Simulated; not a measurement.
Entries from a set of simulations; values are calculated unless marked as measured.

## (PbS)1(CaSe)2 [001] superlattice, started as rocksalt type: relaxing the cell for a phonon run

The structure is tetragonal, space group I4/mmm (No. 139). Conventional cell: a = 4.159 Å, b = 4.159 Å, c = 17.684 Å, α = 90.00°, β = 90.00°, γ = 90.00°. Nearest to Ca lie 1 S at 2.87 Å and 5 Se at 2.94 to 2.96 Å. Nearest to Pb lie 4 S at 2.94 Å and 2 Se at 3.01 Å. Nearest to S lie 2 Ca at 2.87 Å and 4 Pb at 2.94 Å. Nearest to Se lie 5 Ca at 2.94 to 2.96 Å and 1 Pb at 3.01 Å. Farther neighbours and most contacts between anions are not listed.

```yaml
method: DFT PBEsol, scalar-relativistic, plane waves, PAW
program: unnamed code
settings_of_one_run: cutoff 420 eV, 8×8×8 k-mesh, fixed occupations
cost: 3 runs, 48 s in all on 4 threads of Arm Neoverse V2, shared host (the runs of this entry)
notes: The structure was built from a prototype and need not be the compound’s stable phase. Spin-orbit coupling is left out, which can matter for the heavy elements here. The starting cell was built on a prototype and not taken from a measurement, so the phase need not exist.
space_group_after_relaxation_within_0p01_a: I4/mmm
lattice_constant_a: 4.159 Å
lattice_constant_b: 4.159 Å
lattice_constant_c: 17.684 Å
volume_per_atom: 25.5 Å³
gap_on_the_k_mesh: 1.23 eV
```

The largest force component left is 0.027 meV/Å and the pressure is -0.001 GPa, within the tolerances set. The cell now holds 25.49 Å³/atom. The relaxation keeps the symmetry of its start, so it says nothing on stability against lower symmetry.

[Logs are printed without paths, hosts, clocks, repeated set-up lines and the standing remarks that a program may print on its own settings, such as how far it seeks lower states.]

[Hosts, paths, dates, database ids (printed as entryN), source tags and the programs' standing remarks are cut or masked in the printed files.]
